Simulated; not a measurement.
# Calculated records

## Au(100) + 2 layers V(100) / 5.0 Å vacuum / Au(100): current against voltage

The cell holds 26 atoms: 24 Au and 2 V. Cell: a = 2.884 Å, b = 2.884 Å, c = 67.379 Å, α = 90.0°, β = 90.0°, γ = 90.0°. It derives from Au and V. Regions: left lead, 14 atoms (12 Au and 2 V); right lead, 12 atoms (12 Au). Vacuum lies along c.

```yaml
method: plane-wave DFT, PBE, PAW files; density and current solved under bias between two reservoirs (Landauer), atoms on ideal sites; PAW set soft_1 (and 1 further level or step)
program: unnamed code
settings_of_one_run: cutoff 420 eV, 7×7×1 k-mesh, Fermi-Dirac occupations, smearing width 0.1 eV, lead face Au(100), overlayer V(100), overlayer layers 2, gap 5 A, plane to plane, PAW set soft 1
cost: 1 run, 10 min in all on 4 threads of Intel Xeon Platinum 8375C at 2.90GHz (Ice Lake), shared host (the runs of this entry)
notes: This run has no spin polarisation, although V can carry a moment. The program’s warnings: xc potential rough in thin density. Spin-orbit coupling is left out, which matters for Au.
conductance_at_0_v: 4.9e13 S/m²
current_density_at_minus_1_v: -6.27e13 A/m²
current_density_at_minus_0p5_v: -2.52e13 A/m²
current_density_at_0p5_v: 5.46e13 A/m²
current_density_at_1_v: 1.01e14 A/m²
voltage_drop_at_1_v: 0.900 V
```

The junction passes 1.0e14 A/m² at 1 V and has a conductance of 4.9e13 S/m² at 0 V. With 0.053 G0 per surface cell the junction lies between tunnelling and contact.

[Logs are printed without paths, hosts, clocks, repeated set-up lines and the standing remarks that a program may print on its own settings, such as how far it seeks lower states.]

[Hosts, paths, dates, database ids (printed as entryN), source tags and the programs' standing remarks are cut or masked in the printed files.]
